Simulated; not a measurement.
# Glassy Ba4.1Hf30.6O65.3 (121 atoms): cheaper and dearer calculations compared, part 2 of 3

Aim: see how far forces, energy, pressure and gap of glassy Ba4.1Hf30.6O65.3 (121 atoms) move when the settings change, and what each change costs. A setting counts as converged where the r.m.s. difference of forces stays under 1 % of the r.m.s. force.

Kohn-Sham DFT, PBE, PAW (set soft_2), plane waves.

The cell: 5 Ba, 37 Hf and 79 O. The quench rate of 20 K/ps far exceeds what a furnace or splat quench reaches. The network of bonds at the start is that of the classical potential that made the cell. Sampling is at Γ alone, for a cell whose shortest periodic width is 12 Å. The levels lack spin–orbit coupling.

So far. Step 2 (Plane-wave single point): The r.m.s. force component of 0.65 eV/Å and the pressure of -2.9 GPa set the scale for the differences below.

### Step 3. Charge -1 (smearing 0.025 eV, spin polarised)

One electron is added with the atoms held, which probes the frontier levels; spin is allowed. Besides, the occupations change to fermi-dirac smearing of 0.025 eV.

Input file input.yaml:

```yaml
crystal:
  lattice:
    - [11.84387, 0.0, 0.0]
    - [0.0, 11.84387, 0.0]
    - [0.0, 0.0, 11.84387]
  atoms:
    [... the 121 atom lines of step 2 ...]
total_charge: -1
kpoints:
  mp_grid: { grid: [1, 1, 1] }
hamiltonian:
  xc: pbe
scf:
  occupations: { method: fermi_dirac, width: 0.025 }
  lower_state_search: "off"
output:
  forces: true
  stress: true
  populations: true
  dos:
    method: { smearing: { sigma: 0.1 } }
    de: 0.1
    projected: { site_lists: { Ba: [Ba], Hf: [Hf], O: [O] } }
  eigenvalues: true
  write_density: true
  write_potential: true
  volumetric_format: npy
magnetization:
  spin_polarized: true
```

Command:

```console
$ dft run input.yaml --threads 8 --pin off --max-ram 15872MiB --backend cpu --events-out ev --progress --plain --runs-dir out
```

Numbers of over 12 decimals in the logs are rounded to 6 here.

What it wrote:

```text
band count auto-derived: 902 (N_el = 1487.0; filled up to band 744; 893 by the electrons, moments and atoms)
[...]
Crystal: 121 atoms, lattice volume = 1661.426 Å³
Basis set: ecut = 420 eV, 32423 PW (Γ), exchange–correlation on 160×160×160 points (8 copies of the dense FFT grid, shifted against one another)
Bands: 902, of which v1, the nominal top of the filled ones, is band 744 counted from 1 (743 counted from 0)
Symmetry: 1 space group operations
[...]
k-points: 1
[...]
SCF iter   1: F=—  HF=-656474.776275 eV  |F-HF|=—  |Δ(HF+E_count)|=         —  Δρ=4.03e-2 (↑4.03e-2 ↓4.03e-2)  dr2=1.12e2  dr2_m=0.00e0  M=0.000 μB ∫|m|=0.000 μB  β_m=0.30  ethr=3.10e-3  ⟨swp⟩=6.0  Hψ=3347  notcnv=0  defer=26
[...]
spin=Collinear: Resta preconditioning applied to the charge; magnetization (m = ρ↑ − ρ↓) channel mixes plain (no charge-response kernel on spin).
SCF iter   2: F=—  HF=-656456.384585 eV  |F-HF|=—  |Δ(HF+E_count)|=    1.84e1  Δρ=2.36e-2 (↑2.36e-2 ↓2.36e-2)  dr2=3.98e1  dr2_m=0.00e0  M=0.000 μB ∫|m|=0.000 μB  β_m=0.45  ethr=3.10e-3  ⟨swp⟩=3.0  Hψ=1790  notcnv=0  defer=139
SCF iter   3: F=—  HF=-656448.196388 eV  |F-HF|=—  |Δ(HF+E_count)|=    8.19e0  Δρ=1.17e-2 (↑1.17e-2 ↓1.17e-2)  dr2=1.22e1  dr2_m=0.00e0  M=0.000 μB ∫|m|=0.000 μB  β_m=0.53  ethr=2.68e-3  ⟨swp⟩=4.0  Hψ=2317  notcnv=0  defer=134
[...]
SCF iter  18: F=—  HF=-656446.690846 eV  |F-HF|=—  |Δ(HF+E_count)|=   3.45e-7  Δρ=1.95e-6 (↑1.95e-6 ↓1.92e-6)  dr2=2.48e-7  dr2_m=9.00e-10  M=0.992 μB ∫|m|=1.089 μB  β_m=0.62  ethr=5.90e-11  ⟨swp⟩=2.0  Hψ=2871  notcnv=0  defer=265
SCF iter  19: F=-656446.690846 eV  HF=-656446.690845 eV  |F-HF|=8.03e-9  |Δ(HF+E_count)|=   7.92e-9  Δρ=7.59e-7 (↑7.59e-7 ↓7.55e-7)  dr2=4.57e-8  dr2_m=6.42e-11  M=0.992 μB ∫|m|=1.089 μB  ethr=6.72e-12  ⟨swp⟩=19.0  Hψ=17601  notcnv=0
SCF 1 converged in 19 iterations: F = -656446.690846 eV  dr2 = 4.57e-8
[...]
SCF converged after 19 iterations
Magnetization: 0.9918 μB (743.9959 up, 743.0041 down)
Absolute magnetization: 1.1004 μB (∫|ρ↑−ρ↓|, with the PAW one-centre terms)
[...]
Per-site moments (μB) at R_I (Å): [(0.00188974, 1.121030), (0.000696786, 1.019020), (0.0081274, 1.091777), (0.000993455, 1.077468), (0.019933, 1.044751), [...]
Free energy (F): -656446.690846 eV
[...]
Internal energy: -656446.659546 eV  (E = F + TS)
E sigma→0 (E₀):  -656446.675196 eV
Entropy (-TS):   -0.031300 eV (-0.259 meV/atom)
Fermi energy:    15.017908 eV
[...]
Σ components = -656446.690846   (vs F -656446.690846, Δ=0.00e0)
--- Forces (eV/Å), atoms counted from 1 ---
  atom   1  Ba    -0.78776435     0.09323913    -0.25325122
  atom   2  Ba    -0.60736516     0.68201102     0.87033786
  atom   3  Ba     0.58234845     0.55170934    -0.15220023
  atom   4  Ba    -0.55168333     0.18470911    -0.28616809
[...]
atom 121  O      0.66567551     1.16694375     0.14710156
  max |Σ_I F_I| component: 1.01e-4 eV/Å
--- Stress (GPa, compression-positive) ---
       -1.874953       0.972631       0.031216
        0.972631      -3.576326       2.224103
        0.031216       2.224103      -3.687398
  P = ⅓ Tr σ = -3.0462 GPa (-30.462 kbar)
--- Band table (eV) ---
[...]
--- Löwdin populations: 121 sites ---
  site symbol       q [e]    m [muB]
     0     Ba      8.1967     0.0077
     1     Ba      8.1869     0.0027
     2     Ba      8.1874     0.0069
[...]
120      O      6.7067    -0.0002
  spilling = 0.003471 (of n_electrons = 1487.000000)
```

Elapsed: 2.8 min, on 8 threads of Intel Xeon at 2.70GHz, shared host; peak memory 6.5 GiB; 19 min of CPU time.

The program notes that spin was on with no starting moments.

Keys that differ from the reference: magnetization.spin_polarized = true, scf.lower_state_search = "off", scf.occupations.method = "fermi_dirac", scf.occupations.width = 0.025 and total_charge = -1.

Forces differ from the reference by 116 meV/Å r.m.s., 18 % of their size. It took 2.8 min and 19 cycles; the reference's time can't be set against it, since the two runs asked for unlike analyses. The charged cell sits on a uniform background, and 2 levels, counted over both spins, are partly filled, with a moment of 0.99 μB; smearing, self-interaction or a start without moments can each leave the charge so.

Read from the output:

```
free energy                             : -656446.6908 eV
free energy per atom                    : -5425.1793 eV/atom
SCF cycles                              : 19
pressure                                : -3.046 GPa
r.m.s. force component                  : 0.6102 eV/Å
longest force                           : 3.107 eV/Å
Fermi energy                            : 15.02 eV
levels partly filled by over 2 per cent : 2
total moment                            : 0.9918 μB
absolute moment                         : 1.1 μB
spilling of the projection              : 0.003471
```

Length of the force by element and coordination:

```
element  coordination  atoms  mean length of the force (eV/Å)  spread  least   most
     Ba           all      5                             1.03   0.345  0.648   1.59
     Ba             5      1                             1.59       0   1.59   1.59
     Ba             8      2                            0.955   0.307  0.648   1.26
     Ba             9      1                            0.833       0  0.833  0.833
     Ba            10      1                            0.817       0  0.817  0.817
     Hf           all     37                             1.30   0.632  0.278   3.11
     Hf             5      2                             1.18   0.203  0.975   1.38
     Hf             6     29                             1.36   0.661  0.278   3.11
     Hf             7      6                             1.05   0.504  0.335   1.69
      O           all     79                            0.749   0.318  0.125   1.75
      O             2      2                             1.15  0.0583   1.09   1.20
      O             3     47                            0.744   0.292  0.127   1.36
      O             4     29                            0.724   0.353  0.125   1.75
      O             5      1                            0.889       0  0.889  0.889
```

Löwdin charges by element and coordination (they lack the spilled electrons, 0.043 e an atom on average):

```
element  coordination  atoms  mean charge (e)  spread   least    most
     Ba           all      5             1.80  0.0126    1.78    1.81
     Ba             5      1             1.78       0    1.78    1.78
     Ba             8      2             1.80   0.009    1.79    1.81
     Ba             9      1             1.80       0    1.80    1.80
     Ba            10      1             1.81       0    1.81    1.81
     Hf           all     37             1.40  0.0586    1.26    1.53
     Hf             5      2             1.34  0.0787    1.26    1.42
     Hf             6     29             1.40  0.0578    1.29    1.53
     Hf             7      6             1.41  0.0401    1.36    1.48
      O           all     79           -0.718  0.0504  -0.891  -0.632
      O             2      2           -0.704  0.0042  -0.708  -0.700
      O             3     47           -0.701  0.0416  -0.817  -0.632
      O             4     29           -0.743  0.0538  -0.891  -0.637
      O             5      1           -0.771       0  -0.771  -0.771
```

Magnetic moments by element and coordination:

```
element  coordination  atoms  mean moment (μB)  spread    least    most
     Ba           all      5            0.0063  0.0073   7.0e-4  0.0199
     Ba             5      1            0.0199       0   0.0199  0.0199
     Ba             8      2            8.0e-4  1.0e-4   7.0e-4   0.001
     Ba             9      1            0.0019       0   0.0019  0.0019
     Ba            10      1            0.0081       0   0.0081  0.0081
     Hf           all     37            0.0059  0.0104   1.0e-4  0.0557
     Hf             5      2             0.009  0.0081   9.0e-4  0.0171
     Hf             6     29            0.0045  0.0065   1.0e-4   0.027
     Hf             7      6            0.0118  0.0198   5.0e-4  0.0557
      O           all     79            3.0e-4  0.0011  -0.0052  0.0042
      O             2      2                 0       0        0       0
      O             3     47            3.0e-4  5.0e-4  -6.0e-4  0.0017
      O             4     29            3.0e-4  0.0016  -0.0052  0.0042
      O             5      1                 0       0        0       0
```

States in the cell by windows of 1 eV, zero at the Fermi level; the larger projections on atomic orbitals stand beside the total:

```
from (eV)  to (eV)  total up  total down   O p  Hf d
      -10       -9       0.1         0.1   0.1   0.0
       -9       -8      18.3        18.2  25.4   7.7
       -8       -7      45.0        44.9  64.5  20.3
       -7       -6      51.7        51.8  80.4  17.3
       -6       -5      52.5        52.5  89.4  10.5
       -5       -4      51.9        51.9  94.3   5.9
       -4       -3      17.6        17.6  32.9   1.4
       -3       -1       0.0         0.0   0.0   0.0
       -1        0       1.5         0.1   0.2   1.0
        0        1      23.4        23.9   5.1  36.4
        1        2      41.6        41.7  10.3  62.8
        2        3      44.0        44.3  12.8  59.2
        3        4      34.3        34.4   9.2  33.5
```

Between -26 and -10 eV lie 706 more states.

The stored curve holds about 1182 of the 1487 electrons; the rest, give or take the few that broadening carries across the Fermi level, lie in deeper levels below its range.

The levels nearest the highest filled one (over half full), pooled over k-points and spins:

```
level less the highest filled one (eV)  occupation
                                 -3.38           1
                                 -3.36           1
                                 -3.36           1
                                 -3.27           1
                                 -3.26           1
                                     0         0.7
                                0.0429       0.295
                                 0.169       0.003
                                 0.186       0.001
                                 0.210       0.001
                                 0.276           0
                                 0.279           0
```

Spin density in the ac plane at fractional y = 0.112, with atoms of Ba and Hf and O within 0.2 Å of it.

Ten even steps from '0' (-0.22 × 1e-2 e/Å³) to '9' (2.23 × 1e-2 e/Å³), each cell a mean:
```
000000000111000000000000000000000
000000000011000000000000000000000
000000111111111000000000110000000
000000011233321100000000000000000
000000012467642111110101100000000
000000012479864211111101110000000
000000001379864211111101110000000
000000000024432211110000000000000
000000012211011111110000000000000
000011001344210111100000000000000
000011110122110011100000000000000
000011111011100011100000000000000
000011110011100010000000000000000
000001110013101100111110000000000
000000000000001110111110000000000
000000000011011110011100000000000
000000111111001110000000000000000
000000111111000000000000000000000
000000000000000000000000000000000
000000000000000000000000000000000
000000000001111000000000000000000
000000000011111100000000000000000
000000000001111100000000000000000
000000000000011000000000000000000
```
Columns run along a (11.8 Å), rows up along c (11.8 Å). Atoms in or near the plane, at fractional coordinates: Ba at (0.14, 0.25), Hf at (0.77, 0.13), Hf at (0.17, 0.95), O at (0.32, 0.42), O at (0.35, 0.97), O at (0.80, 0.46), O at (0.60, 0.09), O at (0.90, 0.25).

Valence density in the ac plane at fractional y = 0.112, with atoms of Ba and Hf and O within 0.2 Å of it. It is the smooth field of the valence electrons, not physical close to the nuclei.

Values in e/Å³, 13 rows by 16 columns, each cell a mean:
```
 0  2 19 10  1  4  2  0  0  0  0  0  0  0  0  0
 2  1  3  1  0  0  0  0  0  0  0  1  2  1  1  1
 0  0  0  0  0  0  0  0  0  3  6  1  0  0  0  0
 0  0  0  0  0  0  0  0  0  3  6  1  0  0  1  0
 0  1  1  0  1  1  0  0  0  0  0  0  0  0  1  1
 1  0  0  0  1  1  0  0  0  0  0  0  0  0  5 12
 0  0  0  0  1  1  0  0  0  0  0  0  3  2  2  3
 0  0  0  0  2  4  1  0  1  1  0  0  2  2  0  0
 0  0  1  0  0  0  0  0  0  0  0  0  0  0  0  0
 0  1  1  1  0  0  0  0  0  0  0  0  0  1  5  1
 0  1  1  0  0  0  0  0  0  0  0  2  8  2  1  0
 0  0  0  0  0  0  0  0  1  4  2  4 16  2  0  0
 0  0  2  1  0  1  1  0  0  1  1  0  0  0  0  0
```
Columns run along a (11.8 Å), rows up along c (11.8 Å). Atoms in or near the plane, at fractional coordinates: Ba at (0.14, 0.25), Hf at (0.77, 0.13), Hf at (0.17, 0.95), O at (0.32, 0.42), O at (0.35, 0.97), O at (0.80, 0.46), O at (0.60, 0.09), O at (0.90, 0.25).

### Step 4. Cutoff 250 eV

A lower cutoff means fewer plane waves; the question is what that does to the forces. It goes from 420 to 250 eV.

input.yaml, the sections that differ from step 3:

```yaml
scf:
  occupations: { method: fixed }
output:
  forces: true
  stress: true
  populations: true
  dos:
    method: { smearing: { sigma: 0.15 } }
    de: 0.1
    projected: { site_lists: { Ba: [Ba], Hf: [Hf], O: [O] } }
  eigenvalues: true
basis:
  ecutwfc: "250 eV"
# crystal, kpoints, hamiltonian: as in step 3
# total_charge: removed
# magnetization: removed
```

What it wrote:

```text
Warning: basis.ecutwfc = 250 eV is below the records' recommended 420 eV, and the density's cutoff is lower with it unless basis.ecutrho_ratio is high enough to keep the records' density cutoff: compare with a run at a higher cutoff
[...]
Crystal: 121 atoms, lattice volume = 1661.426 Å³
Basis set: ecut = 250 eV, 14939 PW (Γ), exchange–correlation on 128×128×128 points (8 copies of the dense FFT grid, shifted against one another)
Bands: 892, of which v1, the nominal top of the filled ones, is band 743 counted from 1 (742 counted from 0)
Symmetry: 1 space group operations
[...]
k-points: 1
[...]
SCF iter   1: F=—  HF=-656297.463908 eV  |F-HF|=—  |Δ(HF+E_count)|=         —  Δρ=5.22e-2  dr2=1.56e1  ethr=1.77e-3  ⟨swp⟩=5.0  Hψ=2556  notcnv=0  defer=147
[...]
SCF iter  12: F=-656284.874270 eV  HF=-656284.874270 eV  |F-HF|=1.75e-8  |Δ(HF+E_count)|=   3.11e-8  Δρ=1.73e-6  dr2=3.19e-8  ethr=6.73e-12  ⟨swp⟩=11.0  Hψ=4126  notcnv=0
SCF 1 converged in 12 iterations: F = -656284.874270 eV  dr2 = 3.19e-8
[...]
SCF converged after 12 iterations
Free energy (F): -656284.874270 eV
[...]
Internal energy: -656284.874270 eV  (E = F + TS)
E sigma→0 (E₀):  -656284.874270 eV
Fermi energy:    11.742011 eV
[...]
--- Forces (eV/Å), atoms counted from 1 ---
  atom   1  Ba    -0.80311333     0.15117969    -0.32325376
  atom   2  Ba    -0.70937418     0.83251187     0.86336498
  atom   3  Ba     0.82988992     0.52865334    -0.05794201
  atom   4  Ba    -0.57792317     0.20679024    -0.28255031
  atom   5  Ba    -1.18816500     0.06060638     1.28710228
  atom   6  Hf     0.73906357     0.90882198    -0.85637836
  atom   7  Hf     2.25637527    -1.52163161     1.95158970
  atom   8  Hf    -1.16553990     0.63840361    -1.10691679
  atom   9  Hf     0.14829013     0.32607950     0.28673684
  atom  10  Hf    -0.11571509    -1.06549490     0.68355450
  atom  11  Hf    -1.26321610    -0.83378382     0.72776873
  atom  12  Hf     0.23438838     2.30790350     0.02294022
  atom  13  Hf     0.68240747     0.71131821    -0.10906289
  atom  14  Hf     0.59297727     0.80660737    -1.69969651
[...]
atom 120  O     -0.79975592     0.17273156     0.17937107
  atom 121  O      0.73594653     1.25738871     0.15022037
  max |Σ_I F_I| component: 1.91e-4 eV/Å
--- Stress (GPa, compression-positive) ---
       -1.332791       1.049622      -0.044520
        1.049622      -3.367175       2.486344
       -0.044520       2.486344      -2.934971
  P = ⅓ Tr σ = -2.5450 GPa (-25.450 kbar)
--- Band table (eV) ---
[...]
--- Löwdin populations: 121 sites ---
  site symbol       q [e]
     0     Ba      8.1822
     1     Ba      8.1767
     2     Ba      8.1756
[...]
120      O      6.7275
  spilling = 0.002848 (of n_electrons = 1486.000000)
```

Elapsed: 37 s, on 8 threads; peak memory 2.2 GiB.

The program notes that the cutoff lies under the one recommended for these potentials.

Forces differ from the reference by 119 meV/Å r.m.s., 18 % of their size, far over a tolerance of 1 %; the energy by +1461 meV/atom, the pressure by +0.35 GPa and the gap by -0.038 eV. The setting is coarser than the default on purpose.

### Step 5. Cutoff 300 eV

The basis is cut, and this run measures the price in accuracy. It goes from 420 to 300 eV.

input.yaml, the sections that differ from step 4:

```yaml
output:
  forces: true
  stress: true
  populations: intrinsic
  dos:
    method: { smearing: { sigma: 0.1 } }
    de: 0.1
    projected: { site_lists: { Ba: [Ba], Hf: [Hf], O: [O] } }
  eigenvalues: true
basis:
  ecutwfc: "300 eV"
# crystal, kpoints, hamiltonian, scf: as in step 4
```

What it wrote:

```text
[...]
Crystal: 121 atoms, lattice volume = 1661.426 Å³
Basis set: ecut = 300 eV, 19549 PW (Γ), exchange–correlation on 144×144×144 points (8 copies of the dense FFT grid, shifted against one another)
Bands: 892, of which v1, the nominal top of the filled ones, is band 743 counted from 1 (742 counted from 0)
Symmetry: 1 space group operations
[...]
k-points: 1
[...]
SCF iter   1: F=—  HF=-656423.163161 eV  |F-HF|=—  |Δ(HF+E_count)|=         —  Δρ=1.80e-2  dr2=1.44e0  ethr=1.77e-3  ⟨swp⟩=6.0  Hψ=2577  notcnv=0  defer=147
[...]
SCF iter  11: F=-656422.833644 eV  HF=-656422.833644 eV  |F-HF|=3.49e-10  |Δ(HF+E_count)|=   6.19e-8  Δρ=1.37e-6  dr2=3.33e-8  ethr=6.73e-12  ⟨swp⟩=11.0  Hψ=4337  notcnv=0
SCF 1 converged in 11 iterations: F = -656422.833644 eV  dr2 = 3.33e-8
[...]
SCF converged after 11 iterations
Free energy (F): -656422.833644 eV
[...]
Internal energy: -656422.833644 eV  (E = F + TS)
E sigma→0 (E₀):  -656422.833644 eV
Fermi energy:    11.755877 eV
[...]
--- Forces (eV/Å), atoms counted from 1 ---
  atom   1  Ba    -0.80885702     0.20474709    -0.28913943
  atom   2  Ba    -0.72191878     0.74903033     0.80251081
  atom   3  Ba     0.78640048     0.56969575    -0.12269943
  atom   4  Ba    -0.56087748     0.29741410    -0.25131424
  atom   5  Ba    -1.21027595     0.08398097     1.24427563
  atom   6  Hf     0.61150274     0.98475427    -0.87703750
  atom   7  Hf     2.27269159    -1.46760974     2.11597526
  atom   8  Hf    -0.98269973     0.49910468    -1.17393237
  atom   9  Hf     0.09644032     0.45791986     0.58216132
  atom  10  Hf    -0.13285427    -1.00079205     0.49849387
  atom  11  Hf    -1.26545555    -0.75196000     0.64148352
  atom  12  Hf     0.24149156     1.97916726     0.03967105
  atom  13  Hf     0.44490370     0.78726849    -0.16175918
  atom  14  Hf     0.60379314     0.70596531    -1.79923503
[...]
atom 120  O     -0.61011844     0.14098289     0.13046991
  atom 121  O      0.59278866     1.17299538     0.17569734
  max |Σ_I F_I| component: 1.06e-4 eV/Å
--- Stress (GPa, compression-positive) ---
       -2.077263       1.008481      -0.006510
        1.008481      -3.793328       2.402986
       -0.006510       2.402986      -3.956219
  P = ⅓ Tr σ = -3.2756 GPa (-32.756 kbar)
--- Band table (eV) ---
[...]
--- intrinsic populations: 121 sites ---
  site symbol       q [e]
     0     Ba      8.1815
     1     Ba      8.1779
     2     Ba      8.1748
[...]
120      O      6.7740
  spilling = 0.000000 (of n_electrons = 1486.000000)
```

The job ended after 45 s (8 threads; peak memory 2.6 GiB).

Forces differ from the reference by 37 meV/Å r.m.s., 5.7 % of their size, far over a tolerance of 1 %; the energy by +321 meV/atom, the pressure by -0.38 GPa and the gap by -0.013 eV. The setting is coarser than the default on purpose.

(Continued in part 3 of 3.)

[Logs are printed without paths, hosts, clocks, repeated set-up lines and the standing remarks that a program may print on its own settings, such as how far it seeks lower states.]

[Hosts, paths, dates, database ids (printed as entryN), source tags and the programs' standing remarks are cut or masked in the printed files.]
